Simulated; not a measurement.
## Doped leads and a thin layer: GaN/AlN

Wanted: conductance against doping for GaN/AlN. The lead is GaN wurtzite(0001) and the layer set into it AlN wurtzite(0001), on a common net of side 3.13 Å (-2.8 % and +0.0 % against typed lattice constants near PBE's). Layer spacings come from each crystal relaxed along the normal on that net, and the joins take bond lengths estimated from both crystals. The first steps treat the bulk crystals alone. LDA has lattice constants of its own, so the true strain differs.

Method: LDA DFT, plane waves, PAW files, in the first sound run; inputs show where later runs differ.

Most raw output is cut from this account.

## 1. The structure

The structure is hexagonal, space group P6_3mc (No. 186). The conventional cell has a = 3.130 Å, b = 3.130 Å, c = 5.020 Å, α = 90.00°, β = 90.00°, γ = 120.00°. Nearest to Al lie 4 N at 1.90 to 1.92 Å. Nearest to N lie 4 Al at 1.90 to 1.92 Å. Farther neighbours and most contacts between anions are not listed.

As a file:

```cif
data_structure
_symmetry_space_group_name_H-M 'P 1'
_symmetry_Int_Tables_number 1
_cell_length_a 3.1300
_cell_length_b 3.1300
_cell_length_c 5.0200
_cell_angle_alpha 90.000
_cell_angle_beta 90.000
_cell_angle_gamma 120.000
_cell_volume 42.59
loop_
_atom_site_label
_atom_site_type_symbol
_atom_site_fract_x
_atom_site_fract_y
_atom_site_fract_z
_atom_site_occupancy
Al1 Al 0.33333 0.66667 0.00000 1
N2 N 0.33333 0.66667 0.38200 1
Al3 Al 0.66667 0.33333 0.50000 1
N4 N 0.66667 0.33333 0.88200 1
```

## 2. Relaxing along the normal, strain 0, crystal AlN wurtzite(0001)

The crystal is held to the common net and relaxed along the normal.

The input, input.yaml:

```yaml
crystal:
  lattice:
    - [3.13, 0.0, 0.0]
    - [-1.565, 2.7106595138, 0.0]
    - [0.0, 0.0, 5.02]
  atoms:
    - { symbol: Al, position: [0.3333333333, 0.6666666667, 0.0] }
    - { symbol: "N", position: [0.3333333333, 0.6666666667, 0.382] }
    - { symbol: Al, position: [0.6666666667, 0.3333333333, 0.5] }
    - { symbol: "N", position: [0.6666666667, 0.3333333333, 0.882] }
kpoints:
  mp_grid: { grid: [8, 8, 6] }
scf:
  occupations: { method: fixed }
  max_iter: 120
hamiltonian:
  xc: lda
output: {}
relax:
  f_tol: 0.01
  max_steps: 40
  cell: { fix: [a, b, angles] }
```

Launch:

```console
$ dft run input.yaml --threads 4 --pin off --max-ram 16384MiB --backend cpu --events-out ev --progress --plain --runs-dir out
```

It took 2.4 s on 4 threads of Arm Neoverse V2, shared host; peak memory 0.31 GiB.

Step by step:

```
step  energy less that of the first step (eV)  largest force component (eV/Å)  pressure (GPa)  volume (Å³)
   1                                   0.0000                          0.0384           -8.14        42.59
   2                                  -0.0229                          0.0315           -5.68        42.01
   3                                  -0.0285                          0.0011           -3.96        41.62
  4*                                  -0.0253                          0.0013           -4.10        41.62
   5                                  -0.0254                          0.0023           -3.97        41.59
  6*                                  -0.0253                          0.0023           -3.98        41.59
```

Relaxation steps marked * repeat the geometry before them on a plane-wave basis chosen anew for their cell, so energy and pressure can jump there.

The run keeps the 12 symmetry operations that it works with, so distortions that break them were not tested.

| conventional cell, symmetrised | before | after | change |
| --- | --- | --- | --- |
| a (Å) | 3.130 | 3.130 | -0.0 % |
| b (Å) | 3.130 | 3.130 | -0.0 % |
| c (Å) | 5.020 | 4.902 | -2.4 % |
| volume (Å³/atom) | 10.65 | 10.40 | -2.4 % |

Final coordinates:

```xyz
4
Lattice="3.1300 0.0000 0.0000 -1.5650 2.7107 0.0000 0.0000 0.0000 4.9017" Properties=species:S:1:pos:R:3 pbc="T T T"
Al    0.0000    1.8071   -0.0098
N     0.0000    1.8071    1.8823
Al    1.5650    0.9036    2.4410
N     1.5650    0.9036    4.3331
```

This step gave:

```
free energy  : -1779.6934 eV
Fermi energy : 7.041 eV
pressure     : -3.976 GPa
```

The relaxation ends with a largest force component of 0.0023 eV/Å.

## 3. Band edges, strain 0, crystal AlN wurtzite(0001)

The band edges of this cell are searched, off the mesh as well.

The input, input.yaml:

```yaml
crystal:
  lattice:
    - [3.13, 0.0, 0.0]
    - [-1.565, 2.7106595138, 0.0]
    - [0.0, 0.0, 4.9016513805]
  atoms:
    - { symbol: Al, position: [0.3333333333, 0.6666666667, -0.0020045608] }
    - { symbol: "N", position: [0.3333333333, 0.6666666667, 0.3840045608] }
    - { symbol: Al, position: [0.6666666667, 0.3333333333, 0.4979954392] }
    - { symbol: "N", position: [0.6666666667, 0.3333333333, 0.8840045608] }
kpoints:
  mp_grid: { grid: [12, 12, 6] }
  band_path: { path: [VBM, CBM], npoints: 24 }
scf:
  occupations: { method: fixed }
  max_iter: 120
hamiltonian:
  xc: lda
output:
  eigenvalues: true
checkpoint:
  write: AlN.run
  compress: false
  write_wavefunctions: false
```

The job ended after 1.7 s (4 threads; peak memory 0.33 GiB).

Numbers from this step:

| Property | Result |
| --- | --- |
| gap on the k-mesh | 4.136 eV |
| gap on path | 4.136 eV, by band count; negative where bands overlap |
| edge places on path | 0, 0 1/A along the path |

Levels at VBM (eV): -6.11, -1.12, -1.12, -0.40, -0.40, 0.00, 4.14, 6.25.

The searched edges give 4.14 eV, as on the mesh.

## 4. Relaxing along the normal, strain -0.028, crystal GaN wurtzite(0001)

System of this step: GaN. The structure is hexagonal, space group P6_3mc (No. 186). The conventional cell has a = 3.130 Å, b = 3.130 Å, c = 5.343 Å, α = 90.00°, β = 90.00°, γ = 120.00°. Nearest to Ga lie 4 N at 1.92 to 2.01 Å. Nearest to N lie 4 Ga at 1.92 to 2.01 Å. Farther neighbours and most contacts between anions are not listed.

The input, input.yaml:

```yaml
crystal:
  lattice:
    - [3.13, 0.0, 0.0]
    - [-1.565, 2.7106595138, 0.0]
    - [0.0, 0.0, 5.3425217391]
  atoms:
    - { symbol: Ga, position: [0.3333333333, 0.6666666667, 0.0] }
    - { symbol: "N", position: [0.3333333333, 0.6666666667, 0.377] }
    - { symbol: Ga, position: [0.6666666667, 0.3333333333, 0.5] }
    - { symbol: "N", position: [0.6666666667, 0.3333333333, 0.877] }
kpoints:
  mp_grid: { grid: [8, 8, 4] }
scf:
  occupations: { method: fixed }
  max_iter: 120
hamiltonian:
  xc: lda
output: {}
relax:
  f_tol: 0.01
  max_steps: 40
  cell: { fix: [a, b, angles] }
```

Run time: 4.6 s. Hardware: 4 threads; peak memory 0.35 GiB.

Step by step:

```csv
step,energy less that of the first step (eV),largest force component (eV/Å),pressure (GPa),volume (Å³)
1,0.0000,0.3555,-4.15,45.33
2,-0.0759,0.3363,0.76,44.13
3,-0.0898,0.1425,2.93,43.63
4,-0.0915,0.0130,2.30,43.75
5,-0.0914,0.0002,2.18,43.77
6*,-0.0867,0.0008,2.02,43.77
7,-0.0868,0.0001,2.16,43.74
8*,-0.0867,0.0001,2.16,43.74
```

Relaxation steps marked * repeat the geometry before them on a plane-wave basis chosen anew for their cell, so energy and pressure can jump there.

The run keeps the 12 symmetry operations that it works with, so distortions that break them were not tested.

```
conventional cell, symmetrised  before  after  change
                         a (Å)   3.130  3.130  -0.0 %
                         b (Å)   3.130  3.130  -0.0 %
                         c (Å)   5.343  5.156  -3.5 %
              volume (Å³/atom)   11.33  10.94  -3.5 %
```

The relaxed structure:

```cif
data_structure
_symmetry_space_group_name_H-M 'P 1'
_symmetry_Int_Tables_number 1
_cell_length_a 3.1300
_cell_length_b 3.1300
_cell_length_c 5.1558
_cell_angle_alpha 90.000
_cell_angle_beta 90.000
_cell_angle_gamma 120.000
_cell_volume 43.74
loop_
_atom_site_label
_atom_site_type_symbol
_atom_site_fract_x
_atom_site_fract_y
_atom_site_fract_z
_atom_site_occupancy
Ga1 Ga 0.33333 0.66667 0.00120 1
N2 N 0.33333 0.66667 0.37580 1
Ga3 Ga 0.66667 0.33333 0.50120 1
N4 N 0.66667 0.33333 0.87580 1
```

This step gave:

```yaml
free_energy: -8164.1828 eV
fermi_energy: 10.03 eV
pressure: 2.156 GPa
```

The relaxation ends with a largest force component of 6.7e-5 eV/Å.

## 5. The bulk crystal and its band edges, strain -0.028, crystal GaN wurtzite(0001)

The band edges of the next crystal.

The input, input.yaml:

```yaml
crystal:
  lattice:
    - [3.13, 0.0, 0.0]
    - [-1.565, 2.7106595138, 0.0]
    - [0.0, 0.0, 5.1558093412]
  atoms:
    - { symbol: Ga, position: [0.3333333333, 0.6666666667, 0.0012030439] }
    - { symbol: "N", position: [0.3333333333, 0.6666666667, 0.3757969561] }
    - { symbol: Ga, position: [0.6666666667, 0.3333333333, 0.5012030439] }
    - { symbol: "N", position: [0.6666666667, 0.3333333333, 0.8757969561] }
kpoints:
  mp_grid: { grid: [12, 12, 6] }
  band_path: { path: [VBM, CBM], npoints: 24 }
scf:
  occupations: { method: fixed }
  max_iter: 120
hamiltonian:
  xc: lda
output:
  eigenvalues: true
checkpoint:
  write: GaN.run
  compress: false
  write_wavefunctions: false
```

It took 2.8 s on 4 threads; peak memory 0.38 GiB; 10 s of CPU time.

This step gave:

- free energy: -8164.1833 eV
- gap on the k-mesh: 2.157 eV
- gap on path: 2.157 eV, by band count; negative where bands overlap

Levels at VBM (eV): -7.50, -1.07, -1.07, -0.12, 0.00, 0.00, 2.16, 4.54.

The searched edges give 2.16 eV, as on the mesh.

## 6. Conductance between doped leads, carrier density 2e21 electrons a cm³

This step: LDA DFT, plane waves, PAW files; ballistic transmission by layer matching, the first crystal as both leads.

System of this step: GaN (24) / AlN (4). The cell holds 28 atoms: 14 N, 12 Ga and 2 Al. Its edges and angles: a = 3.130 Å, b = 3.130 Å, c = 35.837 Å, α = 90.0°, β = 90.0°, γ = 120.0°. Regions: 0: GaN, 24 atoms (12 N and 12 Ga); 1: AlN, 4 atoms (2 N and 2 Al). The structure's axis is c. The cell carries charge −0.6081.

A background charge fills the lead's band edge, with occupations at 300 K and a denser mesh for the small Fermi surface.

The input, input.yaml:

```yaml
crystal:
  lattice:
    - [3.13, 0.0, 0.0]
    - [-1.565, 2.7106595138, 0.0]
    - [0.0, 0.0, 35.8365074277]
  atoms:
    - { symbol: "N", position: [0.3333333333, 0.6666666667, 0.0] }
    - { symbol: Ga, position: [0.6666666667, 0.3333333333, 0.0180422124] }
    - { symbol: "N", position: [0.6666666667, 0.3333333333, 0.0719351537] }
    - { symbol: Ga, position: [0.3333333333, 0.6666666667, 0.0899773661] }
    - { symbol: "N", position: [0.3333333333, 0.6666666667, 0.1438703074] }
    - { symbol: Ga, position: [0.6666666667, 0.3333333333, 0.1619125198] }
    - { symbol: "N", position: [0.6666666667, 0.3333333333, 0.2158054612] }
    - { symbol: Ga, position: [0.3333333333, 0.6666666667, 0.2338476736] }
    - { symbol: "N", position: [0.3333333333, 0.6666666667, 0.2877406149] }
    - { symbol: Ga, position: [0.6666666667, 0.3333333333, 0.3057828273] }
    - { symbol: "N", position: [0.6666666667, 0.3333333333, 0.3596757686] }
    - { symbol: Ga, position: [0.3333333333, 0.6666666667, 0.377717981] }
    - { symbol: "N", position: [0.3333333333, 0.6666666667, 0.4316109223] }
    - { symbol: Ga, position: [0.6666666667, 0.3333333333, 0.4496531347] }
    - { symbol: "N", position: [0.6666666667, 0.3333333333, 0.503546076] }
    - { symbol: Ga, position: [0.3333333333, 0.6666666667, 0.5215882884] }
    - { symbol: "N", position: [0.3333333333, 0.6666666667, 0.5754812298] }
    - { symbol: Ga, position: [0.6666666667, 0.3333333333, 0.5935234422] }
    - { symbol: "N", position: [0.6666666667, 0.3333333333, 0.6474163835] }
    - { symbol: Ga, position: [0.3333333333, 0.6666666667, 0.6654585959] }
    - { symbol: "N", position: [0.3333333333, 0.6666666667, 0.7193515372] }
    - { symbol: Ga, position: [0.6666666667, 0.3333333333, 0.7373937496] }
    - { symbol: "N", position: [0.6666666667, 0.3333333333, 0.7912866909] }
    - { symbol: Ga, position: [0.3333333333, 0.6666666667, 0.8093289033] }
    - { symbol: "N", position: [0.3333333333, 0.6666666667, 0.8628137043] }
    - { symbol: Al, position: [0.6666666667, 0.3333333333, 0.8784051664] }
    - { symbol: "N", position: [0.6666666667, 0.3333333333, 0.931202782] }
    - { symbol: Al, position: [0.3333333333, 0.6666666667, 0.9467942441] }
total_charge: -0.6081
kpoints:
  mp_grid: { grid: [18, 18, 3] }
scf:
  occupations: { method: fermi_dirac, width: 0.02585 }
  max_iter: 120
hamiltonian:
  xc: lda
output:
  eigenvalues: true
  transmission: { leads: [[10, 14]], kmesh: [36, 36] }
  write_potential: true
  write_density: true
  volumetric_format: npy
```

Elapsed: 27 min, on 4 threads; peak memory 13 GiB.

This step gave:

One spin. The transmission, zone mean by energy, zero at the Fermi level of the second SCF:

| energy (eV) | transmission, zone mean |
| --- | --- |
| -0.259 | 0.0368 |
| -0.233 | 0.0375 |
| -0.207 | 0.0391 |
| -0.181 | 0.0400 |
| -0.155 | 0.0408 |
| -0.129 | 0.0416 |
| -0.103 | 0.0423 |
| -0.078 | 0.0433 |
| -0.052 | 0.0442 |
| -0.026 | 0.0456 |
| 0.000 | 0.0467 |
| 0.026 | 0.0482 |
| 0.052 | 0.0492 |
| 0.078 | 0.0502 |
| 0.103 | 0.0515 |
| 0.129 | 0.0526 |
| 0.155 | 0.0537 |
| 0.181 | 0.0548 |
| 0.207 | 0.0559 |
| 0.233 | 0.0570 |
| 0.259 | 0.0583 |

One spin. Open channels, zone mean against energy, zero at the Fermi level of the second SCF:

```csv
energy (eV),"open channels, zone mean"
-0.259,0.0841
-0.233,0.0841
-0.207,0.0934
-0.181,0.0934
-0.155,0.0934
-0.129,0.0934
-0.103,0.0934
-0.078,0.0980
-0.052,0.0980
-0.026,0.107
0.000,0.117
0.026,0.117
0.052,0.117
0.078,0.117
0.103,0.126
0.129,0.126
0.155,0.126
0.181,0.126
0.207,0.130
0.233,0.130
0.259,0.144
```

Transmission over k1 and k2. At 0.0000 eV from the Fermi level.

Ten even steps from '_' (0.000) to '@' (0.743), each cell a mean:
```
________________________________________________________________________
________________________________________________________________________
________________________________________________________________________
________________________________________________________________________
________________________________________________________________________
________________________________________________________________________
____________________________....________________________________________
________________________::--==++++==--..________________________________
______________________..--++##%%%%%%##**==::____________________________
________________________--**##%%@@@@@@%%##**--__________________________
________________________..==##%%@@@@@@@@@@%%**--________________________
__________________________..==##%%@@@@@@@@%%##++--______________________
____________________________..--**##%%%%%%%%##**--______________________
________________________________..==++********==--______________________
____________________________________....::--::....______________________
________________________________________________________________________
________________________________________________________________________
________________________________________________________________________
________________________________________________________________________
________________________________________________________________________
________________________________________________________________________
________________________________________________________________________
```
Columns: k1 (b1) from -0.5 to 0.472; rows upwards: k2 (b2) from -0.5 to 0.472.

Open channels of the lower lead over k1 and k2. At 0.0000 eV from the Fermi level.

Ten even steps from '0' (0.00) to '9' (1.00), each cell a mean:
```
000000000000000000000000000000000000
000000000000000000000000000000000000
000000000000000000000000000000000000
000000000000000000000000000000000000
000000000000000000000000000000000000
000000000000000000000000000000000000
000000000000288882200000000000000000
000000000006999999966000000000000000
000000000009999999999940000000000000
000000000007999999999998000000000000
000000000000999999999999600000000000
000000000000099999999999930000000000
000000000000028999999999990000000000
000000000000000499999999990000000000
000000000000000000669999600000000000
000000000000000000002222000000000000
000000000000000000000000000000000000
000000000000000000000000000000000000
000000000000000000000000000000000000
000000000000000000000000000000000000
000000000000000000000000000000000000
000000000000000000000000000000000000
```
Columns: k1 (b1) from -0.5 to 0.472; rows upwards: k2 (b2) from -0.5 to 0.472.

G = 4.3e13 S/m² (1/G = 0.0234 Ω µm²). The largest error estimate is 4.1 %, from the mesh across the current. In the worse lead the potential repeats within 15 meV, which the program lets pass.

(Part 1 of 2 ends here.)

[Logs are printed without paths, hosts, clocks, repeated set-up lines and the standing remarks that a program may print on its own settings, such as how far it seeks lower states.]

[Hosts, paths, dates, database ids (printed as entryN), source tags and the programs' standing remarks are cut or masked in the printed files.]
